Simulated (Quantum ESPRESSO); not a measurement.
# The (110) face of zinc-blende SiC (30-atom slab): surface electronic structure, part 5 of 5

Wanted: the bands by layer, the work function or ionisation potential, and valence spectra of the (110) face of zinc-blende SiC (30-atom slab).

Quantum ESPRESSO 7.5; DFT, PBEsol, plane waves, ultrasoft GBRV pseudopotentials, scalar-relativistic.

So far, gap on the k-mesh (eV): step 3 (self-consistent run) 0.277.

**6. Bands by layer (continued)**

A(k,E), top over k along the path and E. Zero: valence-band maximum.

Ten even steps from '_' (0.07 eV⁻¹) to '@' (2.34 eV⁻¹), each cell a mean:
```
..::::::::--======::::::::--======----::....::::::::......::--::::::::....
::::::::::::..::::::::::::::::::::::::::::----::::::::....::::::::::::::::
::::::::::::......................::::::::......::::::::::::..::::::::::::
......::::::--::..................::::::____________________....::........
..........::::--============----::..__________________________............
..........----::::::::::::::------------------::..________________........
____....--..____..............................::----------::..____________
____..--____________....____________________________......::----::________
..--::__________________________________________________________::----::..
==::______________..............______....::::------------------------====
------------------========----------==------::::......________....::::----
____....::::....--------======--::............____________________________
____..........------::::----==**######**++======----::::::::..........____
::::::::::::----::::::::::----==++%%@@%%++::::----------------------::::::
==============------========++++++--..--++==....::--------------==----====
======----========++========--::........::++--....::------------====----==
----::--==------==::::::::::::..........::::==--::..::------------==++----
----::==------==::::::::::::..............--..----::..::::::::::::::::----
__::==------==::............__............::--..::::::........____________
..::::::::::............____......______....::==::____________________....
==--..........____________....................--==--______________..--++==
::--------::::..........::::....................====--::....::::==**++--::
```
Columns: k along the path (Å⁻¹) from 0 to 3.48 (not evenly spaced); rows upwards: E (eV) from -7.56 to 5.84.

A(k,E), middle over k along the path and E. Zero: valence-band maximum.

Values in eV⁻¹, 12 rows by 16 columns, each cell a mean:
```
0.75 0.72 0.71 0.94 0.72 0.95 1.30 1.31 1.36 1.52 1.19 1.09 1.03 0.68 1.01 0.85
1.22 1.18 1.03 0.92 0.54 0.57 0.65 0.91 0.94 0.75 1.12 1.34 1.46 0.97 0.81 1.17
0.56 0.66 0.83 0.38 0.40 0.39 0.40 0.42 0.23 0.08 0.09 0.10 0.12 0.89 0.66 0.53
0.47 0.62 0.27 0.33 0.37 0.38 0.36 0.12 0.06 0.05 0.05 0.05 0.05 0.18 0.79 0.51
0.58 0.22 0.07 0.14 0.35 0.30 0.12 0.07 0.06 0.05 0.05 0.05 0.05 0.06 0.20 0.58
0.11 0.11 0.18 0.44 1.06 0.86 0.34 0.18 0.16 0.13 0.11 0.10 0.09 0.08 0.09 0.11
0.35 0.40 0.66 1.47 1.25 1.51 2.12 2.19 1.91 1.60 1.24 1.09 1.01 0.65 0.45 0.35
0.74 1.04 1.46 1.08 1.01 1.10 1.42 2.24 2.43 1.47 1.38 1.26 1.24 1.55 1.17 0.77
2.30 1.86 1.44 1.16 1.18 1.20 1.27 0.69 0.71 1.36 0.83 1.06 1.04 1.23 1.97 2.20
1.42 1.57 1.30 1.18 0.80 0.87 0.53 0.50 0.61 0.83 1.10 0.81 1.02 1.24 1.49 1.60
0.90 1.03 1.14 0.90 0.87 0.55 0.48 0.44 0.43 0.85 0.73 0.88 0.84 0.53 0.25 0.56
1.07 0.86 0.75 0.54 0.49 0.57 0.58 0.46 0.46 0.51 1.27 0.78 0.44 0.45 1.22 1.33
```
Columns: k along the path (Å⁻¹) from 0 to 3.48 (not evenly spaced); rows upwards: E (eV) from -7.56 to 5.84.

Peaks of A(k,E) at the labelled points: for each region the eleven nearest the zero at most, each over 6 % of that point's highest, and the highest may be left out; weight and spread sum the levels within three half widths or 0.3 eV, so near peaks share levels. Peaks of the spectral function, the first 40 of 123 rows:

| point | weight on | E (eV) | A (1/eV) | weight near the peak | rms spread of levels (eV) |
| --- | --- | --- | --- | --- | --- |
| X | total | -3.82 | 16.32 | 15 | 0.268 |
| X | total | -2.5 | 4.985 | 6 | 0.386 |
| X | total | -2 | 4.301 | 4 | 0.249 |
| X | total | -0.3 | 3.869 | 3 | 0.277 |
| X | total | 0.3 | 4.005 | 2 | 0.019 |
| X | total | 1.04 | 3.568 | 3 | 0.22 |
| X | total | 1.44 | 3.029 | 4 | 0.346 |
| X | total | 1.82 | 2.897 | 3 | 0.307 |
| X | total | 2.2 | 2.783 | 3 | 0.339 |
| X | total | 2.66 | 2.736 | 3 | 0.366 |
| X | total | 3.12 | 2.999 | 3 | 0.332 |
| X | top | -3.82 | 1.108 | 1.259 | 0.331 |
| X | top | -2.94 | 1.061 | 1.292 | 0.331 |
| X | top | -2.5 | 0.924 | 1.061 | 0.327 |
| X | top | -0.3 | 1.571 | 1.252 | 0.266 |
| X | top | 0.28 | 1.366 | 1.641 | 0.303 |
| X | top | 1.44 | 0.26 | 0.243 | 0.331 |
| X | top | 1.84 | 0.295 | 0.267 | 0.295 |
| X | top | 2.2 | 0.32 | 0.346 | 0.34 |
| X | top | 2.66 | 0.371 | 0.396 | 0.357 |
| X | top | 3.12 | 0.419 | 0.482 | 0.336 |
| X | top | 3.46 | 0.503 | 0.705 | 0.382 |
| X | middle | -7.44 | 0.741 | 0.689 | 0.232 |
| X | middle | -6.5 | 2.441 | 1.934 | 0.208 |
| X | middle | -4.78 | 2.099 | 1.952 | 0.243 |
| X | middle | -3.82 | 4.152 | 3.317 | 0.225 |
| X | middle | -1.98 | 1.152 | 0.768 | 0.19 |
| X | middle | 1 | 1.099 | 0.846 | 0.158 |
| X | middle | 2.2 | 0.622 | 0.549 | 0.283 |
| X | middle | 2.66 | 0.558 | 0.668 | 0.369 |
| X | middle | 3.12 | 0.568 | 0.49 | 0.309 |
| X | middle | 3.86 | 1.573 | 1.143 | 0.177 |
| X | middle | 4.82 | 1.383 | 1.551 | 0.294 |
| Γ | total | -3.58 | 9.022 | 8 | 0.235 |
| Γ | total | -2.58 | 5.646 | 5 | 0.262 |
| Γ | total | -0.7 | 9.569 | 10 | 0.247 |
| Γ | total | 0.96 | 2.463 | 2 | 0.215 |
| Γ | total | 1.38 | 2.605 | 3 | 0.357 |
| Γ | total | 1.82 | 2.587 | 3 | 0.38 |
| Γ | total | 2.32 | 2.643 | 3 | 0.424 |

**7. Outcome**

```yaml
ionisation_potential: 5.56 eV
electron_affinity_kohn_sham: 5.28 eV
```

What this shows: The valence top of the (110) face of zinc-blende SiC (30-atom slab) lies 5.56 eV below the vacuum and the lowest empty level 5.28 eV. Only the strongest levels a point were stored, too few to count surface states. At 21.2 eV the valence spectrum has its highest listed peaks within 10.8 eV at 0.3 eV (C 2p), 2.6 eV (C 2p), 3.4 eV (C 2p) and 7.5 eV (C 2p). At 1486.7 eV the valence spectrum has its highest listed peaks within 13 eV at 4.1 eV (mixed, Si 3s leading), 4.8 eV (mixed, Si 3s leading), 5.6 eV (Si 3s), 7.5 eV (Si 3s) and 11.9 eV (C 2s). The shell named is the one with most of the intensity, cross sections included, not always the one with most states there. In the main run, from 1486.7 eV towards hard X-rays the Si 3s share grows by 20 points, as its cross section falls more slowly with photon energy than those of the shells it gains on. The affinity uses the Kohn–Sham gap, which is too small, so the true affinity is lower and the true ionisation potential usually higher.

Wall times in the study that this comes from, which may hold more runs than are used here (PBEsol, SiC, 30 atoms, cutoff 544.2 eV), on shared hosts:

| program | run | k-mesh | hardware | wall time |
| --- | --- | --- | --- | --- |
| Quantum ESPRESSO's pw.x | relaxation of atoms (stopped at its time limit) | 8×6×1 | 4 MPI ranks of Arm Neoverse V1 | 33 min |
| Quantum ESPRESSO's pw.x | SCF | 8×6×1 | 4 MPI ranks of Arm Neoverse V1 | 8 min |
| Quantum ESPRESSO's pp.x and average.x | post-processing | 8×6×1 | 1 thread of Arm Neoverse V1 | 2.5 s |
| Quantum ESPRESSO's projwfc.x | projections | 8×6×1 | 4 MPI ranks of Arm Neoverse V1 | 5.9 s |
| Quantum ESPRESSO's pw.x | bands at fixed density | – | 4 MPI ranks of Arm Neoverse V1 | 7.3 min |

Each time is that of one step. Some steps read the files of earlier runs, which need not all be listed here.

[Logs are printed without paths, hosts, clocks, repeated set-up lines and the standing remarks that a program may print on its own settings, such as how far it seeks lower states.]

[Hosts, paths, dates, database ids (printed as entryN), source tags and the programs' standing remarks are cut or masked in the printed files.]

[Maps of the electrostatic potential energy from the unnamed code leave out the sawtooth potential of an applied field or a dipole correction, so their vacuum need not be flat; work functions include it.]
